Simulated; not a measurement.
# How Au(110) screens a field

Aim: image plane and induced charge of Au(110).

Method: plane-wave DFT, PBE, built-in PAW, in the first sound run; inputs show where later runs differ.

### Step 1. Starting point

The cell holds 6 atoms: 6 Au. Its edges and angles: a = 4.080 Å, b = 2.885 Å, c = 25.212 Å, α = 90.0°, β = 90.0°, γ = 90.0°. Vacuum lies along c.

### Step 2. Atoms held, field 0

A sawtooth potential applies the field, turning back in the middle of the vacuum. With the dipole correction the typed value is the field outside the slab. The induced dipole is small, so the SCF threshold is tight.

input.yaml reads:

```yaml
crystal:
  lattice:
    - [4.08, 0.0, 0.0]
    - [0.0, 2.8849956672, 0.0]
    - [0.0, 0.0, 25.2124891681]
  atoms:
    - { symbol: Au, position: [0.5, 0.5, 0.3569659441] }
    - { symbol: Au, position: [0.0, 0.0, 0.4141795665] }
    - { symbol: Au, position: [0.5, 0.5, 0.4713931888] }
    - { symbol: Au, position: [0.0, 0.0, 0.5286068112] }
    - { symbol: Au, position: [0.5, 0.5, 0.5858204335] }
    - { symbol: Au, position: [0.0, 0.0, 0.6430340559] }
kpoints:
  mp_grid: { grid: [12, 18, 1] }
hamiltonian:
  xc: pbe
scf:
  occupations: { method: fermi_dirac, width: 0.1 }
  convergence: { dr2_threshold: 1.0e-10 }
efield:
  axis: 3
  dipole_correction: true
  ramp_position: 0.97
  ramp_width: 0.06
  amplitude: 0
output:
  forces: true
  write_potential: true
  write_density: true
  volumetric_format: npy
```

Started as:

```
$ dft run input.yaml --threads 4 --pin off --max-ram 6144MiB --backend cpu --events-out ev --progress --plain --runs-dir out
```

Numbers of over 12 decimals in the logs are rounded to 6 here.

The log of the run:

```text
Engine: dft, x86_64-unknown-linux-gnu
Pseudopotentials: kind: paw
Pseudopotential: Au, paw, valence charge 19, recommended cutoff 420 eV (normal), Au.paw
Functional definition: PBE
  parameter kappa = 0.804
  parameter beta = 0.066725
  exchange = pbe_x(kappa = kappa, mu = beta*pi^2/3)
  correlation = pbe_c(beta = beta)
Crystal: 6 atoms, lattice volume = 296.771 Å³
Basis set: ecut = 420 eV, 5793 PW (Γ), exchange–correlation on 60×40×360 points (8 copies of the dense FFT grid, shifted against one another)
Bands: 69, of which v1, the nominal top of the filled ones, is band 57 counted from 1 (56 counted from 0)
Symmetry: 4 space group operations
k-points: 70 of 216
Non-local potential: Au, projectors of the file, l = 0: 3, l = 1: 2, l = 2: 2, l = 3: 1
PAW form: soft (Blöchl's): semilocal exchange-correlation on the pseudo side does not see the compensation charge
PAW one-centre angular grid: Au, 590 points (default); XC on 64 Gauss nodes
Initial density: superposition of atomic densities (neutral atoms: chi_scale 0, normalization atom), corrected by the library's trained network
Initial wavefunctions: pseudopotential atomic-orbital guess
Functional: x = pbe(κ = 0.804, μ = 0.219515), c = pbe(β = 0.066725)
SCF iter   1: F=—  HF=-78894.534740 eV  |F-HF|=—  |Δ(HF+E_count)|=         —  Δρ=2.16e-3  dr2=1.94e-1  ethr=1.77e-3  p=0.000 e·Å  D=2.59e-13 V/Å  ΔV_dip=-0.00 eV  dr2_dipole=1.08e-8  V_vac-E_F(+/−)=4.59/4.59 eV  ⟨swp⟩=7.6  Hψ=20445  notcnv=0  defer=113
efield: sawtooth ramp at fractional position 0.9700 (set: `efield.ramp_position`, or a place that a band, a saddle search or an elastic batch's reference lends), width 0.0600; the density the first Hamiltonian is built on has a dipole p = 0.000 e·Å; the dipole correction subtracts the counter field D = 2.59e-13 V/Å, which shifts the + side's vacuum level by -0.00 eV against the − side's; the planar-averaged density in the ramp window peaks in size at 3.8e-6 e/Å³
preconditioner: auto → LDOS  [metal: Δε(μ)=0.014 eV  Ē_g=8.772 eV  σ=0.100 eV  W_gap=0.03  n_scr=58 (ndim 8)  ℏωp=17.5 eV  f_vac=0.599  D(μ)=1.95/eV (n_scr^D=8)  β→1.0]
SCF iter   2: F=—  HF=-78894.539457 eV  |F-HF|=—  |Δ(HF+E_count)|=   4.72e-3  Δρ=2.00e-3  dr2=3.84e-2  ethr=1.70e-4  p=0.000 e·Å  D=5.27e-6 V/Å  ΔV_dip=-0.00 eV  dr2_dipole=8.26e-9  V_vac-E_F(+/−)=4.98/4.98 eV  ⟨swp⟩=2.2  Hψ=8128  notcnv=0  defer=220
SCF iter   3: F=—  HF=-78894.533221 eV  |F-HF|=—  |Δ(HF+E_count)|=   6.24e-3  Δρ=3.91e-4  dr2=4.30e-4  ethr=3.36e-5  p=0.000 e·Å  D=1.55e-6 V/Å  ΔV_dip=-0.00 eV  dr2_dipole=2.53e-9  V_vac-E_F(+/−)=4.93/4.93 eV  ⟨swp⟩=2.0  Hψ=7146  notcnv=0  defer=220
SCF iter   4: F=—  HF=-78894.533226 eV  |F-HF|=—  |Δ(HF+E_count)|=   5.35e-6  Δρ=1.55e-4  dr2=8.42e-5  ethr=3.78e-7  p=0.000 e·Å  D=2.20e-7 V/Å  ΔV_dip=-0.00 eV  dr2_dipole=1.58e-10  V_vac-E_F(+/−)=4.95/4.95 eV  ⟨swp⟩=3.2  Hψ=10082  notcnv=0  defer=220
SCF iter   5: F=—  HF=-78894.533204 eV  |F-HF|=—  |Δ(HF+E_count)|=   2.23e-5  Δρ=3.56e-5  dr2=6.79e-6  ethr=7.38e-8  p=0.000 e·Å  D=5.02e-7 V/Å  ΔV_dip=-0.00 eV  dr2_dipole=2.14e-11  V_vac-E_F(+/−)=4.96/4.96 eV  ⟨swp⟩=2.0  Hψ=7252  notcnv=0  defer=220
SCF iter   6: F=—  HF=-78894.533218 eV  |F-HF|=—  |Δ(HF+E_count)|=   1.44e-5  Δρ=1.27e-5  dr2=5.68e-7  ethr=5.96e-9  p=-0.000 e·Å  D=-7.17e-8 V/Å  ΔV_dip=0.00 eV  dr2_dipole=2.79e-12  V_vac-E_F(+/−)=4.97/4.97 eV  ⟨swp⟩=2.2  Hψ=7159  notcnv=0  defer=219
SCF iter   7: F=—  HF=-78894.533218 eV  |F-HF|=—  |Δ(HF+E_count)|=   1.10e-7  Δρ=3.76e-6  dr2=8.19e-8  ethr=4.98e-10  p=0.000 e·Å  D=1.23e-7 V/Å  ΔV_dip=-0.00 eV  dr2_dipole=2.35e-13  V_vac-E_F(+/−)=4.97/4.97 eV  ⟨swp⟩=3.0  Hψ=9610  notcnv=0  defer=219
SCF iter   8: F=—  HF=-78894.533218 eV  |F-HF|=—  |Δ(HF+E_count)|=   8.75e-8  Δρ=1.08e-6  dr2=3.34e-9  ethr=7.18e-11  p=-0.000 e·Å  D=-8.11e-8 V/Å  ΔV_dip=0.00 eV  dr2_dipole=1.77e-14  V_vac-E_F(+/−)=4.97/4.97 eV  ⟨swp⟩=2.2  Hψ=7060  notcnv=0  defer=219
SCF iter   9: F=—  HF=-78894.533218 eV  |F-HF|=—  |Δ(HF+E_count)|=   2.56e-8  Δρ=3.66e-7  dr2=2.12e-10  ethr=2.93e-12  p=0.000 e·Å  D=8.85e-9 V/Å  ΔV_dip=-0.00 eV  dr2_dipole=6.28e-14  V_vac-E_F(+/−)=4.97/4.97 eV  ⟨swp⟩=2.8  Hψ=9652  notcnv=0  defer=219
iter 10 met the thresholds in force, and the SCF goes on: an eigenvalue changes by 1.63 meV, over its tolerance of 1.01 meV (output.eigenvalues, Limitations)
SCF iter  10: F=-78894.533218 eV  HF=-78894.533218 eV  |F-HF|=7.13e-10  |Δ(HF+E_count)|=   1.08e-8  Δρ=8.75e-8  dr2=1.35e-11  ethr=1.00e-12  p=-0.000 e·Å  D=-1.84e-8 V/Å  ΔV_dip=0.00 eV  dr2_dipole=6.41e-15  V_vac-E_F(+/−)=4.97/4.97 eV  ⟨swp⟩=19.8  Hψ=31989  notcnv=0
SCF iter  11: F=-78894.533218 eV  HF=-78894.533218 eV  |F-HF|=2.18e-10  |Δ(HF+E_count)|=  8.29e-10  Δρ=2.11e-8  dr2=8.72e-13  ethr=1.00e-12  p=0.000 e·Å  D=5.25e-9 V/Å  ΔV_dip=-0.00 eV  dr2_dipole=9.72e-16  V_vac-E_F(+/−)=4.97/4.97 eV  ⟨swp⟩=7.3  Hψ=24195  notcnv=0
SCF 1 converged in 11 iterations: F = -78894.533218 eV  dr2 = 8.72e-13
  greatest PAW one-centre occupation: 1.000 electrons in one spin orbital (limit 2), on the Au atom at site 4 (counted from 0), in its partial waves of l = 0
WARN: The input density's exchange-correlation potential varies sharply where the density is thin. Do not read a vacuum level from v_tot or v_xc, or from such a field of the output density. On a cell that repeats whose density bears no net charge and no dipole along the vacuum's axis use v_es (v_loc + v_h of the components); under efield.dipole_correction with no amplitude use v_es + v_field, which holds any external [...]
SCF converged after 11 iterations
an eigenvalue changed by more than its tolerance at an iteration that met the thresholds in force, so the SCF went on 1 time: the last check found none over its tolerance
Free energy (F): -78894.533218 eV
Harris-Foulkes:  -78894.533218 eV  (|F-HF|=2.18e-10)
Internal energy: -78894.468031 eV  (E = F + TS)
E sigma→0 (E₀):  -78894.500625 eV
Entropy (-TS):   -0.065187 eV (-10.864 meV/atom)
Fermi energy:    3.811624 eV
Dipole field:    D = -0.000000 V/Å  (p = -0.000000 e·Å, saw-weighted, corrected)
Work function:   Φ+ = 4.9674 eV   Φ− = 4.9674 eV
Levels:          The Fermi level and band energies are counted from a zero that moves with the ramp; work functions are not
--- Per-component energies (eV) ---
  E_band       = -3121.381453
  E_kinetic    = 3628.504716
  E_local      = -192596.165543  (includes V_loc(G=0)·N_el)
  E_nonlocal   = 446.755713
  E_hartree    = 94609.470094
  E_xc         = -1365.427829
  E_vxc        = -1647.560993  (∫ρ·V_xc dr)
  E_paw        = -58241.684889  (= ΣΔE_a)
  E_vpaw       = -2171.864344  (= ΣTr[D̂ρ^β])
  E_aug_tail   = 0.008848  (compensation charges beyond the density's cutoff)
  E_efield     = 0.000000  (sawtooth field / dipole correction)
  E_vefield    = 0.000000  (∫n·V_field dr)
  E_ewald      = 74624.070859
  E_smearing   = -0.065187  (= −TS)
  E_closure    = 0.000000  (closes the sum)
  Σ components = -78894.533218   (vs F -78894.533218, Δ=0.00e0)
--- Forces (eV/Å), atoms counted from 1 ---
  atom   1  Au     0.00000000     0.00000000    -0.03625894
  atom   2  Au     0.00000000     0.00000000    -0.73687143
  atom   3  Au     0.00000000     0.00000000     0.07540733
  atom   4  Au     0.00000000     0.00000000    -0.07540723
  atom   5  Au     0.00000000     0.00000000     0.73687140
  atom   6  Au     0.00000000     0.00000000     0.03625871
  max |Σ_I F_I| component: 1.56e-7 eV/Å
--- Band table (eV; the first three rows and the last of 70) ---
  k-point 0: bands = [... 53 lower, 1.8327, 1.9801, 2.0125, 2.2261, 3.3140, 5.4413, 6.0569, 7.6183, ... 8 higher]
  k-point 1: bands = [... 53 lower, 1.7785, 2.0048, 2.1011, 2.1280, 3.3636, 5.5138, 6.2693, 7.6891, ... 8 higher]
  k-point 2: bands = [... 53 lower, 1.6426, 1.9576, 2.0581, 2.1917, 3.5097, 5.7225, 6.8345, 7.8894, ... 8 higher]
  k-point 69: bands = [... 53 lower, 2.1514, 4.1120, 4.1120, 6.4136, 6.4136, 7.0117, 7.0117, 7.2164, ... 8 higher]
```

The job ended after 31 s (4 threads of Intel Xeon Platinum 8488C (Sapphire Rapids), shared host; peak memory 1.4 GiB; 2 min of CPU time).

In the SCF lines HF is the Harris–Foulkes energy and dr2 the Hartree energy of the density residual, in eV; the loop may stop once dr2 is under the threshold and the program's other checks hold. Hψ counts applications of the Hamiltonian.

This step gave:

```yaml
energy_at_zero_smearing: -78894.5006 eV
work_function_upper_face: 4.967 eV
dipole_along_the_normal: -4.79e-8 e·Å
```

Running mean over 1.442 Å of the planar mean; the ramp of the sawtooth is left out. Table of electron's electrostatic potential energy less the Fermi level by z:

```tsv
z (Å)	electron's electrostatic potential energy less the Fermi level (eV)
4	4.97
5	4.97
6	4.95
7	4.69
8	0.671
9	-7.09
10	-8.45
11	-8.70
12	-8.75
13	-8.75
14	-8.72
15	-8.52
16	-7.74
17	-1.20
18	4.45
19	4.93
20	4.96
21	4.97
22	4.97
```

Force by atom:

```tsv
atom	x (eV/Å)	y (eV/Å)	z (eV/Å)	size
Au1	0.000	0.000	-0.036	0.036
Au2	0.000	0.000	-0.737	0.737
Au3	0.000	0.000	0.075	0.075
Au4	0.000	0.000	-0.075	0.075
Au5	0.000	0.000	0.737	0.737
Au6	0.000	0.000	0.036	0.036
```

The work function of the upper face is 4.97 eV.

### Step 3. Single point, field 0.05 V/Å

Edit input.yaml of step 2 so:

```diff
@@ -24,3 +24,3 @@
   ramp_width: 0.06
-  amplitude: 0
+  amplitude: 0.05
 output:
```

The log of the run:

```text
[...]
Crystal: 6 atoms, lattice volume = 296.771 Å³
Basis set: ecut = 420 eV, 5793 PW (Γ), exchange–correlation on 60×40×360 points (8 copies of the dense FFT grid, shifted against one another)
Bands: 69, of which v1, the nominal top of the filled ones, is band 57 counted from 1 (56 counted from 0)
Symmetry: 4 space group operations
k-points: 70 of 216
[...]
k-point 0: bands = [... 53 lower, 1.8325, 1.9799, 2.0123, 2.2260, 3.3139, 5.4410, 6.0567, 7.6143, ... 8 higher]
  k-point 1: bands = [... 53 lower, 1.7784, 2.0047, 2.1010, 2.1278, 3.3634, 5.5135, 6.2691, 7.6850, ... 8 higher]
  k-point 2: bands = [... 53 lower, 1.6425, 1.9575, 2.0579, 2.1915, 3.5096, 5.7222, 6.8344, 7.8850, ... 8 higher]
  k-point 69: bands = [... 53 lower, 2.1531, 4.1116, 4.1121, 6.4128, 6.4140, 7.0114, 7.0118, 7.2132, ... 8 higher]
[key lines of the parts left out:]
SCF converged after 12 iterations
Free energy (F): -78894.534021 eV
Fermi energy:    3.811466 eV
Dipole field:    D = 0.019581 V/Å  (p = 0.032114 e·Å, saw-weighted, corrected)
```

Run time: 31 s. Hardware: 4 threads; peak memory 1.3 GiB.

The dipole is 0.0321 e·Å.

### Step 4. Atoms held, field -0.05 V/Å

Edit input.yaml of step 3 so:

```diff
@@ -24,3 +24,3 @@
   ramp_width: 0.06
-  amplitude: 0.05
+  amplitude: -0.05
 output:
```

The log of the run:

```text
[...]
Crystal: 6 atoms, lattice volume = 296.771 Å³
Basis set: ecut = 420 eV, 5793 PW (Γ), exchange–correlation on 60×40×360 points (8 copies of the dense FFT grid, shifted against one another)
Bands: 69, of which v1, the nominal top of the filled ones, is band 57 counted from 1 (56 counted from 0)
Symmetry: 4 space group operations
k-points: 70 of 216
[...]
k-point 0: bands = [... 53 lower, 1.8325, 1.9799, 2.0123, 2.2260, 3.3139, 5.4410, 6.0567, 7.6143, ... 8 higher]
  k-point 1: bands = [... 53 lower, 1.7784, 2.0047, 2.1010, 2.1278, 3.3634, 5.5135, 6.2691, 7.6850, ... 8 higher]
  k-point 2: bands = [... 53 lower, 1.6425, 1.9575, 2.0579, 2.1915, 3.5096, 5.7222, 6.8344, 7.8850, ... 8 higher]
  k-point 69: bands = [... 53 lower, 2.1531, 4.1116, 4.1121, 6.4128, 6.4140, 7.0114, 7.0118, 7.2132, ... 8 higher]
[key lines of the parts left out:]
SCF converged after 12 iterations
Free energy (F): -78894.534021 eV
Fermi energy:    3.811466 eV
Dipole field:    D = -0.019581 V/Å  (p = -0.032114 e·Å, saw-weighted, corrected)
```

Run time: 32 s. Hardware: 4 threads; peak memory 1.3 GiB.

The dipole is -0.0321 e·Å.

### Step 5. Single point, field 0.1 V/Å

Edit input.yaml of step 4 so:

```diff
@@ -24,3 +24,3 @@
   ramp_width: 0.06
-  amplitude: -0.05
+  amplitude: 0.1
 output:
```

The log of the run:

```text
[...]
Crystal: 6 atoms, lattice volume = 296.771 Å³
Basis set: ecut = 420 eV, 5793 PW (Γ), exchange–correlation on 60×40×360 points (8 copies of the dense FFT grid, shifted against one another)
Bands: 69, of which v1, the nominal top of the filled ones, is band 57 counted from 1 (56 counted from 0)
Symmetry: 4 space group operations
k-points: 70 of 216
[...]
k-point 0: bands = [... 53 lower, 1.8321, 1.9794, 2.0118, 2.2255, 3.3134, 5.4400, 6.0563, 7.6018, ... 8 higher]
  k-point 1: bands = [... 53 lower, 1.7780, 2.0042, 2.1005, 2.1274, 3.3629, 5.5126, 6.2687, 7.6720, ... 8 higher]
  k-point 2: bands = [... 53 lower, 1.6421, 1.9570, 2.0575, 2.1911, 3.5091, 5.7212, 6.8339, 7.8711, ... 8 higher]
  k-point 69: bands = [... 53 lower, 2.1546, 4.1108, 4.1120, 6.4117, 6.4142, 7.0107, 7.0115, 7.2097, ... 8 higher]
[key lines of the parts left out:]
SCF converged after 12 iterations
Free energy (F): -78894.536430 eV
Fermi energy:    3.810995 eV
Dipole field:    D = 0.039164 V/Å  (p = 0.064231 e·Å, saw-weighted, corrected)
```

Wall time 29 s (4 threads); peak memory 1.3 GiB.

The dipole is 0.0642 e·Å.

### Step 6. Single point, field -0.1 V/Å

Edit input.yaml of step 5 so:

```diff
@@ -24,3 +24,3 @@
   ramp_width: 0.06
-  amplitude: 0.1
+  amplitude: -0.1
 output:
```

The log of the run:

```text
[...]
Crystal: 6 atoms, lattice volume = 296.771 Å³
Basis set: ecut = 420 eV, 5793 PW (Γ), exchange–correlation on 60×40×360 points (8 copies of the dense FFT grid, shifted against one another)
Bands: 69, of which v1, the nominal top of the filled ones, is band 57 counted from 1 (56 counted from 0)
Symmetry: 4 space group operations
k-points: 70 of 216
[...]
k-point 0: bands = [... 53 lower, 1.8321, 1.9794, 2.0118, 2.2255, 3.3134, 5.4400, 6.0563, 7.6018, ... 8 higher]
  k-point 1: bands = [... 53 lower, 1.7780, 2.0042, 2.1005, 2.1274, 3.3629, 5.5126, 6.2687, 7.6720, ... 8 higher]
  k-point 2: bands = [... 53 lower, 1.6421, 1.9570, 2.0575, 2.1911, 3.5091, 5.7212, 6.8339, 7.8711, ... 8 higher]
  k-point 69: bands = [... 53 lower, 2.1546, 4.1108, 4.1120, 6.4117, 6.4142, 7.0107, 7.0115, 7.2097, ... 8 higher]
[key lines of the parts left out:]
SCF converged after 12 iterations
Free energy (F): -78894.536430 eV
Fermi energy:    3.810995 eV
Dipole field:    D = -0.039164 V/Å  (p = -0.064231 e·Å, saw-weighted, corrected)
```

The job ended after 30 s (4 threads; peak memory 1.3 GiB).

The dipole is -0.0642 e·Å.

### Step 7. Atoms held, field 0.2 V/Å

Edit input.yaml of step 6 so:

```diff
@@ -24,3 +24,3 @@
   ramp_width: 0.06
-  amplitude: -0.1
+  amplitude: 0.2
 output:
```

The log of the run:

```text
[...]
Crystal: 6 atoms, lattice volume = 296.771 Å³
Basis set: ecut = 420 eV, 5793 PW (Γ), exchange–correlation on 60×40×360 points (8 copies of the dense FFT grid, shifted against one another)
Bands: 69, of which v1, the nominal top of the filled ones, is band 57 counted from 1 (56 counted from 0)
Symmetry: 4 space group operations
k-points: 70 of 216
[...]
k-point 0: bands = [... 53 lower, 1.8304, 1.9775, 2.0100, 2.2238, 3.3114, 5.4364, 6.0545, 7.5401, ... 8 higher]
  k-point 1: bands = [... 53 lower, 1.7763, 2.0023, 2.0985, 2.1258, 3.3609, 5.5089, 6.2669, 7.6079, ... 8 higher]
  k-point 2: bands = [... 53 lower, 1.6404, 1.9553, 2.0555, 2.1893, 3.5071, 5.7173, 6.8321, 7.8018, ... 8 higher]
  k-point 69: bands = [... 53 lower, 2.1567, 4.1085, 4.1108, 6.4087, 6.4137, 7.0084, 7.0100, 7.2018, ... 8 higher]
[key lines of the parts left out:]
SCF converged after 12 iterations
Free energy (F): -78894.546065 eV
Fermi energy:    3.809101 eV
Dipole field:    D = 0.078340 V/Å  (p = 0.128483 e·Å, saw-weighted, corrected)
```

Elapsed: 31 s, on 4 threads; peak memory 1.3 GiB; 2 min of CPU time.

The dipole is 0.128 e·Å.

### Step 8. Single point, field -0.2 V/Å

Edit input.yaml of step 7 so:

```diff
@@ -24,3 +24,3 @@
   ramp_width: 0.06
-  amplitude: 0.2
+  amplitude: -0.2
 output:
```

The log of the run:

```text
[...]
Crystal: 6 atoms, lattice volume = 296.771 Å³
Basis set: ecut = 420 eV, 5793 PW (Γ), exchange–correlation on 60×40×360 points (8 copies of the dense FFT grid, shifted against one another)
Bands: 69, of which v1, the nominal top of the filled ones, is band 57 counted from 1 (56 counted from 0)
Symmetry: 4 space group operations
k-points: 70 of 216
[...]
k-point 0: bands = [... 53 lower, 1.8304, 1.9775, 2.0100, 2.2238, 3.3114, 5.4364, 6.0545, 7.5401, ... 8 higher]
  k-point 1: bands = [... 53 lower, 1.7763, 2.0023, 2.0985, 2.1258, 3.3609, 5.5089, 6.2669, 7.6079, ... 8 higher]
  k-point 2: bands = [... 53 lower, 1.6404, 1.9553, 2.0555, 2.1893, 3.5071, 5.7173, 6.8321, 7.8018, ... 8 higher]
  k-point 69: bands = [... 53 lower, 2.1567, 4.1085, 4.1108, 6.4087, 6.4137, 7.0084, 7.0100, 7.2018, ... 8 higher]
[key lines of the parts left out:]
SCF converged after 12 iterations
Free energy (F): -78894.546065 eV
Fermi energy:    3.809101 eV
Dipole field:    D = -0.078340 V/Å  (p = -0.128483 e·Å, saw-weighted, corrected)
```

It took 32 s on 4 threads; peak memory 1.3 GiB.

The dipole is -0.128 e·Å.

### Step 9. Atoms held, field 0.4 V/Å

Edit input.yaml of step 8 so:

```diff
@@ -24,3 +24,3 @@
   ramp_width: 0.06
-  amplitude: -0.2
+  amplitude: 0.4
 output:
@@ -30 +30,2 @@
   volumetric_format: npy
+  elf: true
```

The log of the run:

```text
[...]
Crystal: 6 atoms, lattice volume = 296.771 Å³
Basis set: ecut = 420 eV, 5793 PW (Γ), exchange–correlation on 60×40×360 points (8 copies of the dense FFT grid, shifted against one another)
Bands: 69, of which v1, the nominal top of the filled ones, is band 57 counted from 1 (56 counted from 0)
Symmetry: 4 space group operations
k-points: 70 of 216
[...]
k-point 0: bands = [... 53 lower, 1.8236, 1.9697, 2.0025, 2.2166, 3.3035, 5.4208, 6.0471, 7.1236, ... 8 higher]
  k-point 1: bands = [... 53 lower, 1.7694, 1.9944, 2.0905, 2.1193, 3.3529, 5.4931, 6.2595, 7.1822, ... 8 higher]
  k-point 2: bands = [... 53 lower, 1.6337, 1.9482, 2.0478, 2.1820, 3.4989, 5.7008, 6.8247, 7.3557, ... 8 higher]
  k-point 69: bands = [... 53 lower, 2.1574, 4.1000, 4.1047, 6.3991, 6.4090, 6.9998, 7.0031, 7.1822, ... 8 higher]
[key lines of the parts left out:]
SCF converged after 12 iterations
Free energy (F): -78894.584623 eV
Fermi energy:    3.801405 eV
Dipole field:    D = 0.156788 V/Å  (p = 0.257142 e·Å, saw-weighted, corrected)
```

Elapsed: 32 s, on 4 threads; peak memory 1.3 GiB; 2.1 min of CPU time.

Running mean over 1.442 Å of the planar mean, with the applied field; the ramp of the sawtooth is left out. The electron's electrostatic potential energy less the Fermi level by z:

```tsv
z (Å)	electron's electrostatic potential energy less the Fermi level (eV)
3.5	3.32
4.0	3.52
4.5	3.72
5.0	3.92
5.5	4.11
6.0	4.29
6.5	4.42
7.0	4.39
7.5	3.61
8.0	0.604
8.5	-3.78
9.0	-7.10
9.5	-8.17
10.0	-8.46
10.5	-8.62
11.0	-8.70
11.5	-8.74
12.0	-8.75
12.5	-8.75
13.0	-8.75
13.5	-8.74
14.0	-8.72
14.5	-8.65
15.0	-8.51
15.5	-8.30
16.0	-7.73
16.5	-5.43
17.0	-1.15
17.5	2.90
18.0	4.71
18.5	5.26
19.0	5.54
19.5	5.76
20.0	5.96
20.5	6.17
21.0	6.37
21.5	6.57
22.0	6.77
```

The dipole is 0.257 e·Å.

(Part 1 of 2 ends here.)

[Logs are printed without paths, hosts, clocks, repeated set-up lines and the standing remarks that a program may print on its own settings, such as how far it seeks lower states.]

[Hosts, paths, dates, database ids (printed as entryN), source tags and the programs' standing remarks are cut or masked in the printed files.]

[Maps of the electrostatic potential energy from the program leave out the sawtooth potential of an applied field or a dipole correction, so their vacuum need not be flat; planar profiles and work functions include it.]
